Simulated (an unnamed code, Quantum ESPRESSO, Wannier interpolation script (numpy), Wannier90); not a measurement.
# free-standing triangular Fe monolayer, spacing 2.394 A: intrinsic Hall effects, part 2 of 3

How large a transverse current does the Berry curvature of free-standing triangular Fe monolayer, spacing 2.394 A drive, and how does it follow the filling?

Quantum ESPRESSO and Wannier90; PBE, plane waves, spinors with spin–orbit coupling; Wannier interpolation.

So far. Step 2 (Self-consistent run): The run ends ferromagnetic, in the typed pattern.

## 7. Check of the interpolation

Level of this step: PBE plane-wave DFT on spinors with spin-orbit coupling, PseudoDojo norm-conserving fully relativistic potentials; Wannier interpolation (Wannier90).

Before any sum the model is held against the path.

w.win

```
(the same file with)
geninterp = true
```

The run is started by

```sh
$ OMP_NUM_THREADS=1 postw90.x w > geninterp.out
```

What it wrote:

```text
[excerpt: banners, tables of k-points and intermediate centres left out]
                                    SYSTEM
                                    ------
                              Lattice Vectors (Ang)
                    a_1     2.394000   0.000000   0.000000
                    a_2    -1.197000   2.073265   0.000000
                    a_3     0.000000   0.000000  14.000000
                   Unit Cell Volume:      69.48755  (Ang^3)
                        Reciprocal-Space Vectors (Ang^-1)
                    b_1     2.624555   1.515288  -0.000000
                    b_2     0.000000   3.030575   0.000000
                    b_3     0.000000  -0.000000   0.448799
 *----------------------------------------------------------------------------*
 |   Site       Fractional Coordinate          Cartesian Coordinate (Ang)     |
 +----------------------------------------------------------------------------+
 | fe   1   0.00000   0.00000   0.50000   |    0.00000   0.00000   7.00000    |
 *----------------------------------------------------------------------------*
 *-------------------------------- POSTW90 -----------------------------------*
 |  Number of Wannier Functions               :                18             |
 |  Number of electrons per state             :                 1             |
 |  Scissor shift applied to conduction bands :             0.000             |
 |  Number of valence bands                   :       not defined             |
 |  Fermi energy (eV)                         :             0.000             |
 |  Output verbosity (1=low, 5=high)          :                 1             |
 |  Timing Level (1=low, 5=high)              :                 1             |
 |  Optimisation (0=memory, 3=speed)          :                 3             |
[... cut ...]
 *----------------------------------------------------------------------------*
 *----------------------------------------------------------------------------*
 *------------------------Generic Band Interpolation--------------------------*
 |  Compute Properties at given k-points      :                 T             |
 |  Calculate band gradients                  :                 F             |
 |  Write data into a single file             :                 T             |
 *----------------------------------------------------------------------------*
 *---------------------------------- K-MESH ----------------------------------*
 +----------------------------------------------------------------------------+
 |                    Distance to Nearest-Neighbour Shells                    |
 |                    ------------------------------------                    |
 |          Shell             Distance (Ang^-1)          Multiplicity         |
 |          -----             -----------------          ------------         |
 +----------------------------------------------------------------------------+
 | The b-vectors are chosen automatically                                     |
 | The following shells are used:                       1,  2                 |
 +----------------------------------------------------------------------------+
 |                        Shell   # Nearest-Neighbours                        |
 |                        -----   --------------------                        |
 |                          1               6                                 |
 |                          2               2                                 |
 +----------------------------------------------------------------------------+
 | Completeness relation is fully satisfied [Eq. (B1), PRB 56, 12847 (1997)]  |
 +----------------------------------------------------------------------------+
 |                  b_k Vectors (Ang^-1) and Weights (Ang^2)                  |
 |                  ----------------------------------------                  |
 |            No.         b_k(x)      b_k(y)      b_k(z)        w_b           |
 |            ---        --------------------------------     --------        |
 +----------------------------------------------------------------------------+
 |                           b_k Directions (Ang^-1)                          |
 |                           -----------------------                          |
 |            No.           x           y           z                         |
 |            ---        --------------------------------                     |
 +----------------------------------------------------------------------------+
 Reading restart information from file w.chk :
 written on   at 22:42:53 ... done
 *---------------------------------------------------------------------------*
 |                      Generic Band Interpolation routines                  |
 *---------------------------------------------------------------------------*
 |                                All done.                                  |
 *---------------------------------------------------------------------------*
 All done: postw90 exiting
```

Wannier model against the run's bands. The electronic bands at the labelled points (eV, zero at the Fermi level; # counts the bands kept):

```csv
point,#5,#6,#7,#8,#9,#10,#11,#12
Γ,-2.10,-0.93,-0.86,-0.44,0.01,0.16,0.27,0.27
halfway,-2.12,-1.11,-1.02,-0.62,-0.53,0.56,1.49,1.85
M,-1.33,-1.25,0.30,1.60,1.61,2.64,2.74,3.02
halfway,-1.77,-1.11,-0.93,0.70,0.95,1.68,4.72,5.79
K,-1.79,-0.71,-0.66,-0.15,-0.06,1.74,8.28,8.44
halfway,-2.09,-1.31,-0.93,-0.64,-0.17,0.74,1.59,2.16
Γ,-2.10,-0.93,-0.86,-0.44,0.01,0.16,0.27,0.27
```

The same for DFT:

```csv
point,#5,#6,#7,#8,#9,#10,#11,#12
Γ,-2.10,-0.93,-0.86,-0.44,0.01,0.16,0.27,0.27
M,-1.33,-1.24,0.30,1.58,1.61,2.59,2.73,3.02
K,-1.79,-0.76,-0.72,-0.16,-0.11,1.74,7.96,8.02
Γ,-2.10,-0.93,-0.86,-0.44,0.01,0.16,0.27,0.27
```

Read from the output:

```
miss along the path near the Fermi energy, r.m.s.  : 0.0288 eV
miss along the path near the Fermi energy, largest : 0.2339 eV
```

## 8. Hall conductivity by postw90

postw90 sums the same curvature point by point at zero temperature, here on a coarse mesh as a check of size and sign.

w.win

```
(the same file with)
berry = true
berry_task = ahc
berry_kmesh = 77 77 1
berry_curv_adpt_kmesh = 5
berry_curv_adpt_kmesh_thresh = 50
fermi_energy_min = -1.9006
fermi_energy_max = 0.0994
fermi_energy_step = 0.1
```

The run is started by

```sh
$ OMP_NUM_THREADS=1 mpirun -n 2 postw90.x w > ahc.out
```

What it wrote:

```text
[excerpt: banners, tables of k-points and intermediate centres left out]
                                    SYSTEM
                                    ------
                              Lattice Vectors (Ang)
                    a_1     2.394000   0.000000   0.000000
                    a_2    -1.197000   2.073265   0.000000
                    a_3     0.000000   0.000000  14.000000
                   Unit Cell Volume:      69.48755  (Ang^3)
                        Reciprocal-Space Vectors (Ang^-1)
                    b_1     2.624555   1.515288  -0.000000
                    b_2     0.000000   3.030575   0.000000
                    b_3     0.000000  -0.000000   0.448799
 *----------------------------------------------------------------------------*
 |   Site       Fractional Coordinate          Cartesian Coordinate (Ang)     |
 +----------------------------------------------------------------------------+
 | fe   1   0.00000   0.00000   0.50000   |    0.00000   0.00000   7.00000    |
 *----------------------------------------------------------------------------*
 *-------------------------------- POSTW90 -----------------------------------*
 |  Number of Wannier Functions               :                18             |
 |  Number of electrons per state             :                 1             |
 |  Scissor shift applied to conduction bands :             0.000             |
 |  Number of valence bands                   :       not defined             |
 |  Fermi energy     :      21 steps from   -1.901 to    0.099 eV             |
 |  Output verbosity (1=low, 5=high)          :                 1             |
 |  Timing Level (1=low, 5=high)              :                 1             |
 |  Optimisation (0=memory, 3=speed)          :                 3             |
[... cut ...]
 ==========     0.2560    -0.0494  -458.8785
 Fermi energy (ev):   -0.9006
  Points triggering refinement:    0( 0.00%)
 AHC (S/cm)       x          y          z
 ==========    -0.0630     0.0646  -184.2575
 Fermi energy (ev):   -0.8006
  Points triggering refinement:    0( 0.00%)
 AHC (S/cm)       x          y          z
 ==========    -0.0488     0.0685  -227.1328
 Fermi energy (ev):   -0.7006
  Points triggering refinement:    0( 0.00%)
 AHC (S/cm)       x          y          z
 ==========    -0.0345     0.0597  -351.8824
 Fermi energy (ev):   -0.6006
  Points triggering refinement:    0( 0.00%)
 AHC (S/cm)       x          y          z
 ==========    -0.0091     0.0316  -259.8810
 Fermi energy (ev):   -0.5006
  Points triggering refinement:    7( 0.12%)
 AHC (S/cm)       x          y          z
 ==========    -0.0051     0.0275  -168.6794
 Fermi energy (ev):   -0.4006
  Points triggering refinement:    0( 0.00%)
 AHC (S/cm)       x          y          z
 ==========    -0.0070     0.0217   -97.6938
 Fermi energy (ev):   -0.3006
  Points triggering refinement:    0( 0.00%)
 AHC (S/cm)       x          y          z
 ==========    -0.0081     0.0154   -70.4537
 Fermi energy (ev):   -0.2006
  Points triggering refinement:    0( 0.00%)
 AHC (S/cm)       x          y          z
 ==========    -0.0102     0.0079   -60.7125
 Fermi energy (ev):   -0.1006
  Points triggering refinement:    0( 0.00%)
 AHC (S/cm)       x          y          z
 ==========    -0.0128    -0.0001   -48.6953
 Fermi energy (ev):   -0.0006
  Points triggering refinement:    0( 0.00%)
 AHC (S/cm)       x          y          z
 ==========    -0.0147    -0.0053   -42.1571
 Fermi energy (ev):    0.0994
  Points triggering refinement:    0( 0.00%)
 AHC (S/cm)       x          y          z
 ==========    -0.0145    -0.0099   -39.1013
 All done: postw90 exiting
```

T = 0 K, mesh [77, 77, 1]. Anomalous Hall conductivity, xy against shift of the Fermi energy, zero at the Fermi energy typed for the model:

```csv
shift of the Fermi energy (eV),"anomalous Hall conductivity, xy (e²/h)"
-1.000,-0.152
-0.900,-0.865
-0.800,-0.13
-0.700,0.248
-0.600,-0.514
-0.500,-0.389
-0.400,-0.398
-0.300,-1.18
-0.200,-0.806
-0.100,-1.66
0.000,-0.666
0.100,-0.821
0.200,-1.27
0.300,-0.939
0.400,-0.61
0.500,-0.353
0.600,-0.255
0.700,-0.219
0.800,-0.176
0.900,-0.153
1.000,-0.141
```

The scan is centred on the Fermi energy typed for the model. At zero temperature and on this coarse mesh it is a rough check: at zero shift it gives -0.666 against -0.768 from the script's dense sum, whose Fermi energy is moved by +29 meV.

[end of part 2 of 3]

[Logs and program files are shortened in this print: banners, set-up blocks, solver, clock and traceback lines can be left out without a mark of their own.]

[Logs are printed without paths, hosts, clocks, repeated set-up lines and the standing remarks that a program may print on its own settings, such as how far it seeks lower states.]

[Hosts, paths, dates, database ids (printed as entryN), source tags and the programs' standing remarks are cut or masked in the printed files.]

[Where a cell is said to come from a database of computed structures, the database is the Materials Project.]

[Lattice constants of own cells that a recipe calls measured were typed without a cited source.]

[This study's Quantum ESPRESSO runs used version 7.5.]
